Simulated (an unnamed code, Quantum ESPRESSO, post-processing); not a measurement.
# Ag(100), 5 layers: capacitance across a vacuum gap, part 3 of 6

How does the Fermi level of Ag(100), 5 layers move as charge is added against a counter-electrode?

Quantum ESPRESSO 7.5; plane-wave DFT, PBE, GBRV ultrasoft pseudopotentials; geometry by the unnamed code with PAW datasets.

So far. Step 3 (SCF with pw.x: charge -0.0251 e): Gauss's law asks for a slope of 180.95 q/A = -0.543 eV/Å in the gap; the run gives -0.543. Step 4 (Self-consistent run: charge -0.0125 e): The electrode's potential over the Fermi level goes from 1.404 to 2.825 eV, the far face's from 4.276 to 4.274 eV.

## Step 5: Ground state

Contents of q2.in:

```
&control
  prefix = 'q2'
  outdir = './out'
  pseudo_dir = './pseudo'
  calculation = 'scf'
  tprnfor = .true.
/
&system
  ibrav = 0
  nat = 5
  ntyp = 1
  ecutwfc = 40
  ecutrho = 200
  occupations = 'smearing'
  smearing = 'mv'
  degauss = 0.02
  assume_isolated = 'esm'
  esm_bc = 'bc3'
  tot_charge = 0.0
/
&electrons
  conv_thr = 1e-08
  mixing_beta = 0.4
  electron_maxstep = 120
  mixing_mode = 'local-TF'
  startingpot = 'file'
/
ATOMIC_SPECIES
  Ag  107.8682  ag_pbe_v1.4.uspp.F.UPF
CELL_PARAMETERS angstrom
  2.89206673510000 0.00000000000000 0.00000000000000
  0.00000000000000 2.89206673510000 0.00000000000000
  0.00000000000000 0.00000000000000 23.18000000000000
ATOMIC_POSITIONS crystal
  Ag  0.000000000000 0.000000000000 -0.157043908023
  Ag  0.500000000000 0.500000000000 -0.068821302323
  Ag  0.000000000000 0.000000000000 0.019401303377
  Ag  0.500000000000 0.500000000000 0.110498445381
  Ag  -0.000000000000 0.000000000000 0.200184546505
K_POINTS automatic
  8 8 1 0 0 0
```

Launch:

```sh
$ cp -r out/q1.save out/q2.save
$ OMP_NUM_THREADS=1 mpirun -n 4 pw.x -nk 4 -in q2.in > q2.out
```

Output:

```text
[banner, memory and clock lines left out]
Program PWSCF v.7.5 starts
[...]
Message from routine setup:
[...]
number of electrons       =        95.00
     number of Kohn-Sham states=           58
     kinetic-energy cutoff     =      40.0000  Ry
     charge density cutoff     =     200.0000  Ry
[...]
number of k points=    15  Marzari-Vanderbilt smearing, width (Ry)=  0.0200
[...]
Dense  grid:    62669 G-vectors     FFT dimensions: (  25,  25, 200)
[...]
The initial density is read from file :
[...]
negative rho (up, down):  2.254E-03 0.000E+00
     Starting wfcs are   65 randomized atomic wfcs
[...]
negative rho (up, down):  2.127E-03 0.000E+00
[...]
estimated scf accuracy    <       0.25827606 Ry
[...]
negative rho (up, down):  2.594E-03 0.000E+00
[...]
estimated scf accuracy    <       0.15051800 Ry
[...]
negative rho (up, down):  1.692E-03 0.000E+00
[...]
estimated scf accuracy    <       0.00305540 Ry
[...]
negative rho (up, down):  1.333E-03 0.000E+00
[...]
estimated scf accuracy    <       0.00135431 Ry
[...]
negative rho (up, down):  1.244E-03 0.000E+00
[...]
estimated scf accuracy    <       0.00090754 Ry
[...]
negative rho (up, down):  1.170E-03 0.000E+00
[...]
estimated scf accuracy    <       0.00070482 Ry
[...]
negative rho (up, down):  1.222E-03 0.000E+00
[...]
estimated scf accuracy    <       0.00013580 Ry
[...]
negative rho (up, down):  1.339E-03 0.000E+00
[...]
estimated scf accuracy    <       0.00004145 Ry
[...]
negative rho (up, down):  1.398E-03 0.000E+00
[...]
estimated scf accuracy    <       0.00002903 Ry
[...]
negative rho (up, down):  1.974E-03 0.000E+00
[...]
estimated scf accuracy    <       0.00002042 Ry
[...]
negative rho (up, down):  2.048E-03 0.000E+00
[...]
estimated scf accuracy    <       0.00000655 Ry
[...]
negative rho (up, down):  2.226E-03 0.000E+00
[...]
estimated scf accuracy    <       0.00000327 Ry
[...]
negative rho (up, down):  2.284E-03 0.000E+00
[...]
estimated scf accuracy    <       0.00000211 Ry
[...]
negative rho (up, down):  2.292E-03 0.000E+00
[...]
estimated scf accuracy    <       0.00000046 Ry
[...]
negative rho (up, down):  2.290E-03 0.000E+00
[...]
estimated scf accuracy    <       0.00000010 Ry
[...]
negative rho (up, down):  2.312E-03 0.000E+00
[...]
estimated scf accuracy    <       0.00000004 Ry
[...]
negative rho (up, down):  2.325E-03 0.000E+00
[...]
the Fermi energy is    -4.2654 ev
!    total energy              =   -1478.04191106 Ry
     estimated scf accuracy    <          5.8E-09 Ry
     smearing contrib. (-TS)   =       0.00033597 Ry
     internal energy E=F+TS    =   -1478.04224703 Ry
[...]
one-electron contribution = -135601.55762187 Ry
     hartree contribution      =   67774.56018279 Ry
     xc contribution           =    -144.82899216 Ry
     ewald contribution        =   66493.78418420 Ry
     convergence has been achieved in  17 iterations
     negative rho (up, down):  2.325E-03 0.000E+00
[...]
Total force =     0.009720     Total SCF correction =     0.000917
[...]
```

Read from the output:

* Fermi energy: -4.265 eV
* vacuum line at the lower end of the cell, over the Fermi level: 4.271 eV
* slope of the potential above: 5.94e-5 eV/Å
* vacuum line at the upper end of the cell, over the Fermi level: 4.265 eV

The run needed 17 iterations to bring the estimated error under 1e-08 Ry.

The electrode's potential over the Fermi level goes from 2.825 to 4.265 eV, the far face's from 4.274 to 4.271 eV.

## Step 6: Ground state: charge 0.0125 e

q3.in is the input of step 5 with these lines changed:

```diff
@@ -1,3 +1,3 @@
 &control
-  prefix = 'q2'
+  prefix = 'q3'
   outdir = './out'
@@ -18,3 +18,3 @@
   esm_bc = 'bc3'
-  tot_charge = 0.0
+  tot_charge = 0.0125
 /
```

Launch:

```sh
$ cp -r out/q2.save out/q3.save
$ OMP_NUM_THREADS=1 mpirun -n 4 pw.x -nk 4 -in q3.in > q3.out
```

Output:

```text
[banner, memory and clock lines left out]
Program PWSCF v.7.5 starts
[...]
Message from routine setup:
[...]
number of electrons       =        94.99
     number of Kohn-Sham states=           57
     kinetic-energy cutoff     =      40.0000  Ry
     charge density cutoff     =     200.0000  Ry
[...]
number of k points=    15  Marzari-Vanderbilt smearing, width (Ry)=  0.0200
[...]
Dense  grid:    62669 G-vectors     FFT dimensions: (  25,  25, 200)
[...]
The initial density is read from file :
[...]
negative rho (up, down):  2.325E-03 0.000E+00
     Starting wfcs are   65 randomized atomic wfcs
[...]
negative rho (up, down):  2.186E-03 0.000E+00
[...]
estimated scf accuracy    <       0.25248169 Ry
[...]
negative rho (up, down):  2.679E-03 0.000E+00
[...]
estimated scf accuracy    <       0.14799871 Ry
[...]
negative rho (up, down):  1.744E-03 0.000E+00
[...]
estimated scf accuracy    <       0.00281221 Ry
[...]
negative rho (up, down):  1.380E-03 0.000E+00
[...]
estimated scf accuracy    <       0.00142476 Ry
[...]
negative rho (up, down):  1.311E-03 0.000E+00
[...]
estimated scf accuracy    <       0.00088604 Ry
[...]
negative rho (up, down):  1.225E-03 0.000E+00
[...]
estimated scf accuracy    <       0.00076545 Ry
[...]
negative rho (up, down):  1.289E-03 0.000E+00
[...]
estimated scf accuracy    <       0.00009064 Ry
[...]
negative rho (up, down):  1.374E-03 0.000E+00
[...]
estimated scf accuracy    <       0.00003825 Ry
[...]
negative rho (up, down):  1.485E-03 0.000E+00
[...]
estimated scf accuracy    <       0.00002571 Ry
[...]
negative rho (up, down):  2.016E-03 0.000E+00
[...]
estimated scf accuracy    <       0.00001605 Ry
[...]
negative rho (up, down):  2.096E-03 0.000E+00
[...]
estimated scf accuracy    <       0.00000853 Ry
[...]
negative rho (up, down):  2.343E-03 0.000E+00
[...]
estimated scf accuracy    <       0.00000492 Ry
[...]
negative rho (up, down):  2.338E-03 0.000E+00
[...]
estimated scf accuracy    <       0.00000160 Ry
[...]
negative rho (up, down):  2.333E-03 0.000E+00
[...]
estimated scf accuracy    <       0.00000052 Ry
[...]
negative rho (up, down):  2.367E-03 0.000E+00
[...]
estimated scf accuracy    <       0.00000027 Ry
[...]
negative rho (up, down):  2.372E-03 0.000E+00
[...]
estimated scf accuracy    <       0.00000003 Ry
[...]
negative rho (up, down):  2.374E-03 0.000E+00
[...]
estimated scf accuracy    <       0.00000001 Ry
[...]
negative rho (up, down):  2.379E-03 0.000E+00
[...]
estimated scf accuracy    <       0.00000003 Ry
[...]
negative rho (up, down):  2.381E-03 0.000E+00
[...]
the Fermi energy is    -5.7289 ev
!    total energy              =   -1478.03730852 Ry
     estimated scf accuracy    <          1.1E-09 Ry
     smearing contrib. (-TS)   =       0.00041291 Ry
     internal energy E=F+TS    =   -1478.03772143 Ry
[...]
one-electron contribution = -135591.34075586 Ry
     hartree contribution      =   67764.34363502 Ry
     xc contribution           =    -144.82478479 Ry
     ewald contribution        =   66493.78418420 Ry
     convergence has been achieved in  19 iterations
     negative rho (up, down):  2.381E-03 0.000E+00
[...]
Total force =     0.009644     Total SCF correction =     0.000325
[...]
```

Read from the output:

```
Fermi energy                                                   : -5.729 eV
vacuum line at the lower end of the cell, over the Fermi level : 4.265 eV
slope of the potential above                                   : 0.2708 eV/Å
vacuum line at the upper end of the cell, over the Fermi level : 5.729 eV
```

The electrode's potential over the Fermi level goes from 4.265 to 5.729 eV, the far face's from 4.271 to 4.265 eV.

## Step 7: Ground state: charge 0.0251 e

q4.in is the input of step 6 with these lines changed:

```diff
@@ -1,3 +1,3 @@
 &control
-  prefix = 'q3'
+  prefix = 'q4'
   outdir = './out'
@@ -18,3 +18,3 @@
   esm_bc = 'bc3'
-  tot_charge = 0.0125
+  tot_charge = 0.0251
 /
```

Launch:

```sh
$ cp -r out/q3.save out/q4.save
$ OMP_NUM_THREADS=1 mpirun -n 4 pw.x -nk 4 -in q4.in > q4.out
```

Output:

```text
[banner, memory and clock lines left out]
Program PWSCF v.7.5 starts
[...]
Message from routine setup:
[...]
number of electrons       =        94.97
     number of Kohn-Sham states=           57
     kinetic-energy cutoff     =      40.0000  Ry
     charge density cutoff     =     200.0000  Ry
[...]
number of k points=    15  Marzari-Vanderbilt smearing, width (Ry)=  0.0200
[...]
Dense  grid:    62669 G-vectors     FFT dimensions: (  25,  25, 200)
[...]
The initial density is read from file :
[...]
negative rho (up, down):  2.381E-03 0.000E+00
     Starting wfcs are   65 randomized atomic wfcs
[...]
negative rho (up, down):  2.226E-03 0.000E+00
[...]
estimated scf accuracy    <       0.25248378 Ry
[...]
negative rho (up, down):  2.729E-03 0.000E+00
[...]
estimated scf accuracy    <       0.14793860 Ry
[...]
negative rho (up, down):  1.790E-03 0.000E+00
[...]
estimated scf accuracy    <       0.00259299 Ry
[...]
negative rho (up, down):  1.426E-03 0.000E+00
[...]
estimated scf accuracy    <       0.00156002 Ry
[...]
negative rho (up, down):  1.338E-03 0.000E+00
[...]
estimated scf accuracy    <       0.00092352 Ry
[...]
negative rho (up, down):  1.267E-03 0.000E+00
[...]
estimated scf accuracy    <       0.00082953 Ry
[...]
negative rho (up, down):  1.341E-03 0.000E+00
[...]
estimated scf accuracy    <       0.00008434 Ry
[...]
negative rho (up, down):  1.427E-03 0.000E+00
[...]
estimated scf accuracy    <       0.00003713 Ry
[...]
negative rho (up, down):  1.529E-03 0.000E+00
[...]
estimated scf accuracy    <       0.00002613 Ry
[...]
negative rho (up, down):  2.057E-03 0.000E+00
[...]
estimated scf accuracy    <       0.00001675 Ry
[...]
negative rho (up, down):  2.141E-03 0.000E+00
[...]
estimated scf accuracy    <       0.00001108 Ry
[...]
negative rho (up, down):  2.380E-03 0.000E+00
[...]
estimated scf accuracy    <       0.00000446 Ry
[...]
negative rho (up, down):  2.367E-03 0.000E+00
[...]
estimated scf accuracy    <       0.00000173 Ry
[...]
negative rho (up, down):  2.392E-03 0.000E+00
[...]
estimated scf accuracy    <       0.00000088 Ry
[...]
negative rho (up, down):  2.413E-03 0.000E+00
[...]
estimated scf accuracy    <       0.00000013 Ry
[...]
negative rho (up, down):  2.411E-03 0.000E+00
[...]
estimated scf accuracy    <       0.00000004 Ry
[...]
negative rho (up, down):  2.424E-03 0.000E+00
[...]
estimated scf accuracy    <       0.00000001 Ry
[...]
negative rho (up, down):  2.428E-03 0.000E+00
[...]
the Fermi energy is    -7.2244 ev
!    total energy              =   -1478.03130727 Ry
     estimated scf accuracy    <          2.0E-09 Ry
     smearing contrib. (-TS)   =       0.00049304 Ry
     internal energy E=F+TS    =   -1478.03180031 Ry
[...]
one-electron contribution = -135580.93082550 Ry
     hartree contribution      =   67753.93523887 Ry
     xc contribution           =    -144.82039788 Ry
     ewald contribution        =   66493.78418420 Ry
     convergence has been achieved in  18 iterations
     negative rho (up, down):  2.428E-03 0.000E+00
[...]
Total force =     0.009641     Total SCF correction =     0.000518
[...]
```

Read from the output:

```
Fermi energy                                                   : -7.224 eV
vacuum line at the lower end of the cell, over the Fermi level : 4.264 eV
slope of the potential above                                   : 0.5437 eV/Å
vacuum line at the upper end of the cell, over the Fermi level : 7.225 eV
```

The electrode's potential over the Fermi level goes from 5.729 to 7.225 eV, the far face's from 4.265 to 4.264 eV.

## Step 8: Self-consistent run: charge 0.0502 e

q5.in is the input of step 7 with these lines changed:

```diff
@@ -1,3 +1,3 @@
 &control
-  prefix = 'q4'
+  prefix = 'q5'
   outdir = './out'
@@ -18,3 +18,3 @@
   esm_bc = 'bc3'
-  tot_charge = 0.0251
+  tot_charge = 0.0502
 /
```

Launch:

```sh
$ cp -r out/q4.save out/q5.save
$ OMP_NUM_THREADS=1 mpirun -n 4 pw.x -nk 4 -in q5.in > q5.out
```

Output:

```text
[banner, memory and clock lines left out]
Program PWSCF v.7.5 starts
[...]
Message from routine setup:
[...]
number of electrons       =        94.95
     number of Kohn-Sham states=           57
     kinetic-energy cutoff     =      40.0000  Ry
     charge density cutoff     =     200.0000  Ry
[...]
number of k points=    15  Marzari-Vanderbilt smearing, width (Ry)=  0.0200
[...]
Dense  grid:    62669 G-vectors     FFT dimensions: (  25,  25, 200)
[...]
The initial density is read from file :
[...]
negative rho (up, down):  2.427E-03 0.000E+00
     Starting wfcs are   65 randomized atomic wfcs
[...]
negative rho (up, down):  2.628E-03 0.000E+00
[...]
estimated scf accuracy    <       0.85078424 Ry
[...]
negative rho (up, down):  6.028E-03 0.000E+00
[...]
estimated scf accuracy    <       0.55283392 Ry
[...]
negative rho (up, down):  3.146E-03 0.000E+00
[...]
estimated scf accuracy    <       0.02829689 Ry
[...]
negative rho (up, down):  1.425E-03 0.000E+00
[...]
estimated scf accuracy    <       0.00611522 Ry
[...]
negative rho (up, down):  1.059E-03 0.000E+00
[...]
estimated scf accuracy    <       0.00470766 Ry
[...]
negative rho (up, down):  9.236E-04 0.000E+00
[...]
estimated scf accuracy    <       0.00306681 Ry
[...]
negative rho (up, down):  8.443E-04 0.000E+00
[...]
estimated scf accuracy    <       0.00105937 Ry
[...]
negative rho (up, down):  7.112E-04 0.000E+00
[...]
estimated scf accuracy    <       0.00045803 Ry
[...]
negative rho (up, down):  9.638E-04 0.000E+00
[...]
estimated scf accuracy    <       0.00019021 Ry
[...]
negative rho (up, down):  1.152E-03 0.000E+00
[...]
estimated scf accuracy    <       0.00007888 Ry
[...]
negative rho (up, down):  1.865E-03 0.000E+00
[...]
estimated scf accuracy    <       0.00003974 Ry
[...]
negative rho (up, down):  2.111E-03 0.000E+00
[...]
estimated scf accuracy    <       0.00002463 Ry
[...]
negative rho (up, down):  2.401E-03 0.000E+00
[...]
estimated scf accuracy    <       0.00001150 Ry
[...]
negative rho (up, down):  2.323E-03 0.000E+00
[...]
estimated scf accuracy    <       0.00000801 Ry
[...]
negative rho (up, down):  2.405E-03 0.000E+00
[...]
estimated scf accuracy    <       0.00000120 Ry
[...]
negative rho (up, down):  2.454E-03 0.000E+00
[...]
estimated scf accuracy    <       0.00000156 Ry
[...]
negative rho (up, down):  2.459E-03 0.000E+00
[...]
estimated scf accuracy    <       0.00000011 Ry
[...]
negative rho (up, down):  2.481E-03 0.000E+00
[...]
estimated scf accuracy    <       0.00000019 Ry
[...]
negative rho (up, down):  2.485E-03 0.000E+00
[...]
estimated scf accuracy    <       0.00000003 Ry
[...]
negative rho (up, down):  2.499E-03 0.000E+00
[...]
estimated scf accuracy    <       0.00000002 Ry
[...]
negative rho (up, down):  2.504E-03 0.000E+00
[...]
the Fermi energy is   -10.2503 ev
!    total energy              =   -1478.01519524 Ry
     estimated scf accuracy    <          7.0E-09 Ry
     smearing contrib. (-TS)   =       0.00064352 Ry
     internal energy E=F+TS    =   -1478.01583876 Ry
[...]
one-electron contribution = -135559.86728160 Ry
     hartree contribution      =   67732.87814429 Ry
     xc contribution           =    -144.81088566 Ry
     ewald contribution        =   66493.78418420 Ry
     convergence has been achieved in  21 iterations
     negative rho (up, down):  2.504E-03 0.000E+00
[...]
Total force =     0.009553     Total SCF correction =     0.000818
[...]
```

Numbers from this step:

```
Fermi energy                                                   : -10.25 eV
vacuum line at the lower end of the cell, over the Fermi level : 4.267 eV
slope of the potential above                                   : 1.087 eV/Å
vacuum line at the upper end of the cell, over the Fermi level : 10.25 eV
```

The electrode's potential over the Fermi level goes from 7.225 to 10.252 eV, the far face's from 4.264 to 4.267 eV.

Gauss's law asks for a slope of 180.95 q/A = 1.086 eV/Å in the gap; the run gives 1.087.

Each curve counts from the Fermi level of its own run.

The potential energy (potential at -0.0251 e) oscillates, so the rows of the table below give means over windows of 2.09 Å about each position, cut where the curve ends. Its maxima inside the range that stand out by 2 % of the span (Å: eV): -2.7: -0.804, -0.6: -0.731, 1.5: -0.246, 3.6: -0.517, 6.7: 3.77. Its minima: -3.6: -18.9, -1.6: -19.2, 0.5: -19.0, 2.5: -19.2, 4.6: -19.0.

The runs together. Potential energy against z; means over each step:

```csv
z (Å),potential at -0.0251 e (eV),potential at -0.0125 e (eV),potential at 0 e (eV),potential at 0.0125 e (eV),potential at 0.0251 e (eV),potential at 0.0502 e (eV)
-10.54,4.28,4.27,4.27,4.26,4.26,4.27
-8.46,4.28,4.27,4.27,4.26,4.26,4.27
-6.37,4.17,4.17,4.17,4.16,4.16,4.17
-4.28,-6.20,-6.20,-6.20,-6.20,-6.20,-6.20
-2.19,-8.88,-8.88,-8.88,-8.88,-8.88,-8.88
-0.10,-8.78,-8.78,-8.78,-8.78,-8.78,-8.78
1.99,-8.44,-8.44,-8.44,-8.44,-8.44,-8.43
4.08,-8.58,-8.57,-8.57,-8.56,-8.55,-8.53
6.17,1.88,1.96,2.05,2.14,2.25,2.49
8.26,3.19,3.71,4.25,4.82,5.41,6.64
10.35,2.08,3.16,4.27,5.39,6.55,8.91
```

## Step 9: Potential against charge, and the capacitance

Numbers from this step:

```
mean capacitance (straight-line fit) : 1.629 μF/cm²
effective gap ε₀/C                   : 5.436 Å
```

Electrode's potential less the Fermi level against charge of the slab:

```csv
charge of the slab (1e13 e/cm²),electrode's potential less the Fermi level (eV)
-3.00,1.40
-1.49,2.82
0.00,4.27
1.49,5.73
3.00,7.23
6.00,10.3
```

Table of differential capacitance by charge of the slab:

```csv
charge of the slab (1e13 e/cm²),differential capacitance (μF/cm²)
-2.25,1.70
-0.75,1.66
0.75,1.64
2.25,1.61
4.50,1.59
```

(Continued in part 4 of 6.)

[Logs are printed without paths, hosts, clocks, repeated set-up lines and the standing remarks that a program may print on its own settings, such as how far it seeks lower states.]

[Hosts, paths, dates, database ids (printed as entryN), source tags and the programs' standing remarks are cut or masked in the printed files.]

[Maps of the electrostatic potential energy from the unnamed code leave out the sawtooth potential of an applied field or a dipole correction, so their vacuum need not be flat; planar profiles and work functions include it.]
